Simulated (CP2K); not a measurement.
# NEXAFS of 4-aminopyridine from linear-response TDDFT, part 2 of 2

Where do the core excitations of 4-aminopyridine lie (C K edge), and which settings decide that?

CP2K 2026.2; core excitations of 4-aminopyridine by linear-response TDDFT with core-valence separation.

So far. Step 2 (Geometry): The optimisation converged. Bond lengths (Å): N1–C2 1.385, C2–C3 1.408, C2–C7 1.408, C3–C4 1.393, C4–N5 1.348, N5–C6 1.348, C6–C7 1.393, N–H 1.014, C–H 1.091 to 1.094.

## 4. GW2X correction, C K edge

Level of this step: core excitations by linear-response TDDFT with core-valence separation, all-electron GAPW, PBEh(45%), GW2X correction of the core level (CP2K).

Changed: GW2X switched on. The orbitals of the earlier run with this functional and basis are copied in, so most of the SCF is skipped.

Contents of run.inp:

```
&GLOBAL
  PROJECT mol
  RUN_TYPE ENERGY
  PRINT_LEVEL LOW
  PREFERRED_DIAG_LIBRARY SCALAPACK
&END GLOBAL
&FORCE_EVAL
  &DFT
    BASIS_SET_FILE_NAME EMSL_BASIS_SETS
    POTENTIAL_FILE_NAME POTENTIAL
    AUTO_BASIS RI_XAS MEDIUM
    CHARGE 0
    &MGRID
      CUTOFF 300
      REL_CUTOFF 50
      NGRIDS 5
    &END MGRID
    &QS
      METHOD GAPW
    &END QS
    &POISSON
      PERIODIC NONE
      PSOLVER WAVELET
    &END POISSON
    &SCF
      SCF_GUESS RESTART
      EPS_SCF 1.0E-07
      MAX_SCF 60
    &END SCF
    &XC
      &XC_FUNCTIONAL
        &HYB_GGA_XC_PBEH
          _BETA 0.45
        &END HYB_GGA_XC_PBEH
      &END XC_FUNCTIONAL
      &HF
        FRACTION 0.45
        &MEMORY
          MAX_MEMORY 6000
        &END MEMORY
      &END HF
    &END XC
    &XAS_TDP
      &DONOR_STATES
        DEFINE_EXCITED BY_INDEX
        ATOM_LIST 2 3 4
        STATE_TYPES 1s 1s 1s
        N_SEARCH 7
        LOCALIZE
      &END DONOR_STATES
      TAMM_DANCOFF T
      N_EXCITED 30
      GRID C 150 200
      &KERNEL
        RI_REGION 3
        &XC_FUNCTIONAL
          &HYB_GGA_XC_PBEH
            _BETA 0.45
          &END HYB_GGA_XC_PBEH
        &END XC_FUNCTIONAL
        &EXACT_EXCHANGE
          FRACTION 0.45
        &END EXACT_EXCHANGE
      &END KERNEL
      &GW2X
      &END GW2X
    &END XAS_TDP
    &LOCALIZE
    &END LOCALIZE
  &END DFT
  &SUBSYS
    &CELL
      ABC 13 13 13
      PERIODIC NONE
    &END CELL
    &TOPOLOGY
      &CENTER_COORDINATES
      &END CENTER_COORDINATES
    &END TOPOLOGY
    &COORD
      N     2.060736   -0.231934    0.359530
      C     0.705198   -0.078568    0.122194
      C    -0.021172    0.998838    0.664312
      C    -1.394937    1.068990    0.445229
      N    -2.107130    0.170273   -0.262718
      C    -1.397236   -0.852613   -0.779104
      C    -0.023843   -1.024928   -0.622888
      H     2.575136   -0.842530   -0.265947
      H     2.576935    0.591743    0.649014
      H     0.480652    1.767724    1.253320
      H    -1.963870    1.902451    0.866148
      H    -1.967032   -1.585331   -1.357225
      H     0.476562   -1.884115   -1.071863
    &END COORD
    &KIND N
      BASIS_SET aug-cc-pVDZ
      POTENTIAL ALL
    &END KIND
    &KIND C
      BASIS_SET aug-cc-pVDZ
      POTENTIAL ALL
    &END KIND
    &KIND H
      BASIS_SET aug-cc-pVDZ
      POTENTIAL ALL
    &END KIND
  &END SUBSYS
&END FORCE_EVAL
```

Run with:

```
$ OMP_NUM_THREADS=2 cp2k.psmp -i run.inp -o run.out
```

Numbers of over 12 decimals in the logs are rounded to 6 here.

Output:

```text
 [... SCF ...]
 Total energy:                                              -303.355770
 [...]
  # Start of calculations for donor state of type 1s for atom   3 of kind C
    The following localized MO(s) have been associated with the donor state(s)
    based on the overlap with the components of a minimal STO basis:
                                             Spin   MO index     overlap(sum)
                                                1          7          0.97870
    The next best overlap for spin 1 is 0.00000 for MO with index    1
    Mulliken population analysis retricted to the associated MO(s) yields:
                                                  Spin  MO index     charge
                                                     1         7      0.977
    - GW2X correction for donor MO with spin  1 and MO index    7:
                             iteration                convergence (eV)
                                     1                       11.225592
                                     2                        2.166701
                                     3                        0.030987
                                     4                        0.000006
      Final GW2X shift for this donor MO (eV):   5.680640
    Calculations done:
    First singlet XAS excitation energy (eV):                287.362830
    Ionization potentials for XPS (GW2X):                    291.713528
  # Start of calculations for donor state of type 1s for atom   4 of kind C
    The following localized MO(s) have been associated with the donor state(s)
    based on the overlap with the components of a minimal STO basis:
                                             Spin   MO index     overlap(sum)
                                                1          5          0.98493
    The next best overlap for spin 1 is 0.00000 for MO with index    1
    Mulliken population analysis retricted to the associated MO(s) yields:
                                                  Spin  MO index     charge
                                                     1         5      0.984
    - GW2X correction for donor MO with spin  1 and MO index    5:
                             iteration                convergence (eV)
[...]
Final GW2X shift for this donor MO (eV):   5.788736
    Calculations done:
    First singlet XAS excitation energy (eV):                287.549073
    Ionization potentials for XPS (GW2X):                    292.646472
  # Computing the RI 3-center Exchange integrals for batch    2(/   2) of 1 atoms of kind: C
  # Start of calculations for donor state of type 1s for atom   2 of kind C
    The following localized MO(s) have been associated with the donor state(s)
    based on the overlap with the components of a minimal STO basis:
                                             Spin   MO index     overlap(sum)
                                                1          3          0.97970
    The next best overlap for spin 1 is 0.00000 for MO with index    1
    Mulliken population analysis retricted to the associated MO(s) yields:
                                                  Spin  MO index     charge
                                                     1         3      0.978
    - GW2X correction for donor MO with spin  1 and MO index    3:
                             iteration                convergence (eV)
[...]
3                        0.025685
                                     4                        0.000004
      Final GW2X shift for this donor MO (eV):   5.775502
    Calculations done:
    First singlet XAS excitation energy (eV):                288.358687
    Ionization potentials for XPS (GW2X):                    293.514062
  !===========================================================================!
  !     End of TDDFPT driven X-rays absorption spectroscopy calculations      !
  !===========================================================================!
 ENERGY| Total FORCE_EVAL ( QS ) energy [hartree]           -301.754705
```

Elapsed: 36 s, on 2 threads of Arm Neoverse V2, shared host; peak memory 2.5 GiB.

The closing ENERGY line (-301.755 Ha) differs from the SCF total energy (-303.356 Ha); it is printed after the GW2X step and isn't used here.

Against PBEh(45%) in aug-cc-pVDZ, the leading lines move by +5.78 eV (C2, to 288.36), +5.68 eV (C3, to 287.36) and +5.79 eV (C4, to 287.55).

```tsv
atom	GW2X shift (eV)	core ionisation energy (eV)	leading line (eV)	term value (eV)
C2	5.78	293.51	288.36	5.15
C3	5.68	291.71	287.36	4.35
C4	5.79	292.65	287.55	5.10
```

## 5. Another basis, C K edge

Changed: basis from aug-cc-pVDZ to 6-31G*.

Contents of run.inp:

```
&GLOBAL
  PROJECT mol
  RUN_TYPE ENERGY
  PRINT_LEVEL LOW
  PREFERRED_DIAG_LIBRARY SCALAPACK
&END GLOBAL
&FORCE_EVAL
  &DFT
    BASIS_SET_FILE_NAME EMSL_BASIS_SETS
    POTENTIAL_FILE_NAME POTENTIAL
    AUTO_BASIS RI_XAS MEDIUM
    CHARGE 0
    &MGRID
      CUTOFF 300
      REL_CUTOFF 50
      NGRIDS 5
    &END MGRID
    &QS
      METHOD GAPW
    &END QS
    &POISSON
      PERIODIC NONE
      PSOLVER WAVELET
    &END POISSON
    &SCF
      SCF_GUESS ATOMIC
      EPS_SCF 1.0E-07
      MAX_SCF 60
    &END SCF
    &XC
      &XC_FUNCTIONAL
        &HYB_GGA_XC_PBEH
          _BETA 0.45
        &END HYB_GGA_XC_PBEH
      &END XC_FUNCTIONAL
      &HF
        FRACTION 0.45
        &MEMORY
          MAX_MEMORY 6000
        &END MEMORY
      &END HF
    &END XC
    &XAS_TDP
      &DONOR_STATES
        DEFINE_EXCITED BY_INDEX
        ATOM_LIST 2 3 4
        STATE_TYPES 1s 1s 1s
        N_SEARCH 7
        LOCALIZE
      &END DONOR_STATES
      TAMM_DANCOFF T
      N_EXCITED 30
      GRID C 150 200
      &KERNEL
        RI_REGION 3
        &XC_FUNCTIONAL
          &HYB_GGA_XC_PBEH
            _BETA 0.45
          &END HYB_GGA_XC_PBEH
        &END XC_FUNCTIONAL
        &EXACT_EXCHANGE
          FRACTION 0.45
        &END EXACT_EXCHANGE
      &END KERNEL
    &END XAS_TDP
    &LOCALIZE
    &END LOCALIZE
  &END DFT
  &SUBSYS
    &CELL
      ABC 13 13 13
      PERIODIC NONE
    &END CELL
    &TOPOLOGY
      &CENTER_COORDINATES
      &END CENTER_COORDINATES
    &END TOPOLOGY
    &COORD
      N     2.060736   -0.231934    0.359530
      C     0.705198   -0.078568    0.122194
      C    -0.021172    0.998838    0.664312
      C    -1.394937    1.068990    0.445229
      N    -2.107130    0.170273   -0.262718
      C    -1.397236   -0.852613   -0.779104
      C    -0.023843   -1.024928   -0.622888
      H     2.575136   -0.842530   -0.265947
      H     2.576935    0.591743    0.649014
      H     0.480652    1.767724    1.253320
      H    -1.963870    1.902451    0.866148
      H    -1.967032   -1.585331   -1.357225
      H     0.476562   -1.884115   -1.071863
    &END COORD
    &KIND N
      BASIS_SET 6-31G*
      POTENTIAL ALL
    &END KIND
    &KIND C
      BASIS_SET 6-31G*
      POTENTIAL ALL
    &END KIND
    &KIND H
      BASIS_SET 6-31G*
      POTENTIAL ALL
    &END KIND
  &END SUBSYS
&END FORCE_EVAL
```

Output:

```text
 [... SCF ...]
 Total energy:                                              -303.304954
 [...]
  # Start of calculations for donor state of type 1s for atom   3 of kind C
    The following localized MO(s) have been associated with the donor state(s)
    based on the overlap with the components of a minimal STO basis:
                                             Spin   MO index     overlap(sum)
                                                1          7          0.99726
[...]
Mulliken population analysis retricted to the associated MO(s) yields:
                                                  Spin  MO index     charge
                                                     1         3      0.998
    Calculations done:
    First singlet XAS excitation energy (eV):                282.706587
  !===========================================================================!
  !     End of TDDFPT driven X-rays absorption spectroscopy calculations      !
  !===========================================================================!
 ENERGY| Total FORCE_EVAL ( QS ) energy [hartree]           -303.304954
```

Run time: 36 s. Hardware: 2 threads; peak memory 1.3 GiB.

Against PBEh(45%) in aug-cc-pVDZ, the leading lines move by +0.13 eV (C2, to 282.71), +0.06 eV (C3, to 281.74) and +0.02 eV (C4, to 281.78). The next line of C2 over the strength cut lies 4.80 eV higher, against 3.24.

```tsv
atom	energy (eV)	states	strength, one atom
C2 (bonded to 2 C and N)	282.71	1	0.0642
	287.51	1	0.0147
	288.18	1	0.0067
	288.60	1	0.0053
C3 (bonded to 2 C and H), 2 alike	281.74	1	0.0446
	285.32	1	0.0301
	287.58	1	0.0091
	288.00	1	0.0099
C4 (bonded to C, N and H), 2 alike	281.78	1	0.0575
	286.59	1	0.0296
	288.82	1	0.0042
	288.94	1	0.0057
```

## 6. Scalar relativity, C K edge

Changed: relativity from none to ZORA.

Contents of run.inp:

```
&GLOBAL
  PROJECT mol
  RUN_TYPE ENERGY
  PRINT_LEVEL LOW
  PREFERRED_DIAG_LIBRARY SCALAPACK
&END GLOBAL
&FORCE_EVAL
  &DFT
    BASIS_SET_FILE_NAME EMSL_BASIS_SETS
    POTENTIAL_FILE_NAME POTENTIAL
    AUTO_BASIS RI_XAS MEDIUM
    CHARGE 0
    &MGRID
      CUTOFF 300
      REL_CUTOFF 50
      NGRIDS 5
    &END MGRID
    &QS
      METHOD GAPW
    &END QS
    &POISSON
      PERIODIC NONE
      PSOLVER WAVELET
    &END POISSON
    &SCF
      SCF_GUESS ATOMIC
      EPS_SCF 1.0E-07
      MAX_SCF 60
    &END SCF
    &RELATIVISTIC
      METHOD ZORA
      ZORA_TYPE MP
      TRANSFORMATION ATOM
    &END RELATIVISTIC
    &XC
      &XC_FUNCTIONAL
        &HYB_GGA_XC_PBEH
          _BETA 0.45
        &END HYB_GGA_XC_PBEH
      &END XC_FUNCTIONAL
      &HF
        FRACTION 0.45
        &MEMORY
          MAX_MEMORY 6000
        &END MEMORY
      &END HF
    &END XC
    &XAS_TDP
      &DONOR_STATES
        DEFINE_EXCITED BY_INDEX
        ATOM_LIST 2 3 4
        STATE_TYPES 1s 1s 1s
        N_SEARCH 7
        LOCALIZE
      &END DONOR_STATES
      TAMM_DANCOFF T
      N_EXCITED 30
      GRID C 150 200
      &KERNEL
        RI_REGION 3
        &XC_FUNCTIONAL
          &HYB_GGA_XC_PBEH
            _BETA 0.45
          &END HYB_GGA_XC_PBEH
        &END XC_FUNCTIONAL
        &EXACT_EXCHANGE
          FRACTION 0.45
        &END EXACT_EXCHANGE
      &END KERNEL
    &END XAS_TDP
    &LOCALIZE
    &END LOCALIZE
  &END DFT
  &SUBSYS
    &CELL
      ABC 13 13 13
      PERIODIC NONE
    &END CELL
    &TOPOLOGY
      &CENTER_COORDINATES
      &END CENTER_COORDINATES
    &END TOPOLOGY
    &COORD
      N     2.060736   -0.231934    0.359530
      C     0.705198   -0.078568    0.122194
      C    -0.021172    0.998838    0.664312
      C    -1.394937    1.068990    0.445229
      N    -2.107130    0.170273   -0.262718
      C    -1.397236   -0.852613   -0.779104
      C    -0.023843   -1.024928   -0.622888
      H     2.575136   -0.842530   -0.265947
      H     2.576935    0.591743    0.649014
      H     0.480652    1.767724    1.253320
      H    -1.963870    1.902451    0.866148
      H    -1.967032   -1.585331   -1.357225
      H     0.476562   -1.884115   -1.071863
    &END COORD
    &KIND N
      BASIS_SET aug-cc-pVDZ
      POTENTIAL ALL
    &END KIND
    &KIND C
      BASIS_SET aug-cc-pVDZ
      POTENTIAL ALL
    &END KIND
    &KIND H
      BASIS_SET aug-cc-pVDZ
      POTENTIAL ALL
    &END KIND
  &END SUBSYS
&END FORCE_EVAL
```

Output:

```text
 [... SCF ...]
 Total energy:                                              -303.540942
 [...]
  # Start of calculations for donor state of type 1s for atom   3 of kind C
    The following localized MO(s) have been associated with the donor state(s)
    based on the overlap with the components of a minimal STO basis:
                                             Spin   MO index     overlap(sum)
                                                1          7          0.96170
[...]
Mulliken population analysis retricted to the associated MO(s) yields:
                                                  Spin  MO index     charge
                                                     1         3      0.959
    Calculations done:
    First singlet XAS excitation energy (eV):                282.775183
  !===========================================================================!
  !     End of TDDFPT driven X-rays absorption spectroscopy calculations      !
  !===========================================================================!
 ENERGY| Total FORCE_EVAL ( QS ) energy [hartree]           -303.540942
```

It took 89 s on 2 threads; peak memory 2.4 GiB; 2.7 min of CPU time.

Against PBEh(45%) in aug-cc-pVDZ, the leading lines move by +0.19 eV (C2, to 282.77), +0.17 eV (C3, to 281.85) and +0.26 eV (C4, to 282.02). The next line of C2 over the strength cut lies 3.30 eV higher, against 3.24.

## 7. A changed run, C K edge

In this try the input is made faulty on purpose, to show what that does.

Contents of run.inp:

```
&GLOBAL
  PROJECT mol
  RUN_TYPE ENERGY
  PRINT_LEVEL LOW
  PREFERRED_DIAG_LIBRARY SCALAPACK
&END GLOBAL
&FORCE_EVAL
  &DFT
    BASIS_SET_FILE_NAME EMSL_BASIS_SETS
    POTENTIAL_FILE_NAME POTENTIAL
    AUTO_BASIS RI_XAS MEDIUM
    CHARGE 0
    &MGRID
      CUTOFF 300
      REL_CUTOFF 50
      NGRIDS 5
    &END MGRID
    &QS
      METHOD GAPW
    &END QS
    &POISSON
      PERIODIC NONE
      PSOLVER WAVELET
    &END POISSON
    &SCF
      SCF_GUESS RESTART
      EPS_SCF 1.0E-07
      MAX_SCF 60
    &END SCF
    &XC
      &XC_FUNCTIONAL
        &HYB_GGA_XC_PBEH
          _BETA 0.45
        &END HYB_GGA_XC_PBEH
      &END XC_FUNCTIONAL
      &HF
        FRACTION 0.45
        &MEMORY
          MAX_MEMORY 6000
        &END MEMORY
      &END HF
    &END XC
    &XAS_TDP
      &DONOR_STATES
        DEFINE_EXCITED BY_INDEX
        ATOM_LIST 2 3 4
        STATE_TYPES 1s 1s 1s
        N_SEARCH 7
      &END DONOR_STATES
      TAMM_DANCOFF T
      N_EXCITED 30
      GRID C 150 200
      &KERNEL
        RI_REGION 3
        &XC_FUNCTIONAL
          &HYB_GGA_XC_PBEH
            _BETA 0.45
          &END HYB_GGA_XC_PBEH
        &END XC_FUNCTIONAL
        &EXACT_EXCHANGE
          FRACTION 0.45
        &END EXACT_EXCHANGE
      &END KERNEL
    &END XAS_TDP
  &END DFT
  &SUBSYS
    &CELL
      ABC 13 13 13
      PERIODIC NONE
    &END CELL
    &TOPOLOGY
      &CENTER_COORDINATES
      &END CENTER_COORDINATES
    &END TOPOLOGY
    &COORD
      N     2.060736   -0.231934    0.359530
      C     0.705198   -0.078568    0.122194
      C    -0.021172    0.998838    0.664312
      C    -1.394937    1.068990    0.445229
      N    -2.107130    0.170273   -0.262718
      C    -1.397236   -0.852613   -0.779104
      C    -0.023843   -1.024928   -0.622888
      H     2.575136   -0.842530   -0.265947
      H     2.576935    0.591743    0.649014
      H     0.480652    1.767724    1.253320
      H    -1.963870    1.902451    0.866148
      H    -1.967032   -1.585331   -1.357225
      H     0.476562   -1.884115   -1.071863
    &END COORD
    &KIND N
      BASIS_SET aug-cc-pVDZ
      POTENTIAL ALL
    &END KIND
    &KIND C
      BASIS_SET aug-cc-pVDZ
      POTENTIAL ALL
    &END KIND
    &KIND H
      BASIS_SET aug-cc-pVDZ
      POTENTIAL ALL
    &END KIND
  &END SUBSYS
&END FORCE_EVAL
```

Output:

```text
 [... SCF ...]
 Total energy:                                              -303.355770
 [...]
  # Start of calculations for donor state of type 1s for atom   3 of kind C
    The following canonical MO(s) have been associated with the donor state(s)
    based on the overlap with the components of a minimal STO basis:
                                             Spin   MO index     overlap(sum)
                                                1          7          0.79566
[...]
Mulliken population analysis retricted to the associated MO(s) yields:
                                                  Spin  MO index     charge
                                                     1         3      0.978
    Calculations done:
    First singlet XAS excitation energy (eV):                282.583934
  !===========================================================================!
  !     End of TDDFPT driven X-rays absorption spectroscopy calculations      !
  !===========================================================================!
 ENERGY| Total FORCE_EVAL ( QS ) energy [hartree]           -303.355770
```

It took 34 s on 2 threads; peak memory 2.3 GiB; 62 s of CPU time.

The input has a fault: the core orbitals of equivalent atoms are not localised. Against PBEh(45%) in aug-cc-pVDZ, the leading lines move by 0.00 eV (C2, to 282.58), +1.84 eV (C3, to 283.52) and +0.28 eV (C4, to 282.04).

The donor orbital has only 64 % of its charge on the excited atom.

```tsv
atom	energy (eV)	states	strength, one atom
C2 (bonded to 2 C and N)	282.58	1	0.0638
	285.82	1	0.0017
	286.70	1	0.0045
	287.42	1	0.0034
C3 (bonded to 2 C and H), 2 alike	283.52	1	0.0101
	284.23	1	0.0038
	284.87	1	0.0029
	285.42	1	0.0033
C4 (bonded to C, N and H), 2 alike	282.04	1	0.0507
	285.23	1	0.0088
	285.76	1	0.0024
	286.63	1	0.0027
```

## 8. The C K edge level by level

```tsv
level	exact exchange (%)	C2 (eV)	C3 (eV)	C4 (eV)
PBEh(45%)	45	282.58	281.68	281.76
PBEh(45%) + GW2X	45	288.36	287.36	287.55
```

Leading lines.

## 9. Summary of results

| Quantity | Value |
| --- | --- |
| C 1s ionisation energy, PBEh(45%) + GW2X | C2 293.51, C3 291.71 and C4 292.65 eV |
| C K edge, leading lines, PBEh(45%) + GW2X | C2 288.36 eV, C3 287.36 eV and C4 287.55 eV |

In words: ZORA raises the C K line by 0.19 eV in this basis. At PBEh(45%) + GW2X the leading lines run from C3 (bonded to 2 C and H) to C2 (bonded to 2 C and N) over 1.00 eV. Not shown: PBE at the C K edge, which gave a spurious low root or one that runs against the share of exact exchange. Lines are vertical, at one geometry, with no vibrational structure. GW2X ionisation energies and lines can be off by 1 to 2 eV either way, and a good line position may hide errors that cancel. These values hold no scalar relativity, about 0.1 eV for C 1s. Rydberg lines, and the discretised continuum above threshold, depend on the basis and the box.

[Banner, clock and machine lines of the logs are left out without a mark of their own.]

[Logs are printed without paths, hosts, clocks, repeated set-up lines and the standing remarks that a program may print on its own settings, such as how far it seeks lower states.]

[Hosts, paths, dates, database ids (printed as entryN), source tags and the programs' standing remarks are cut or masked in the printed files.]
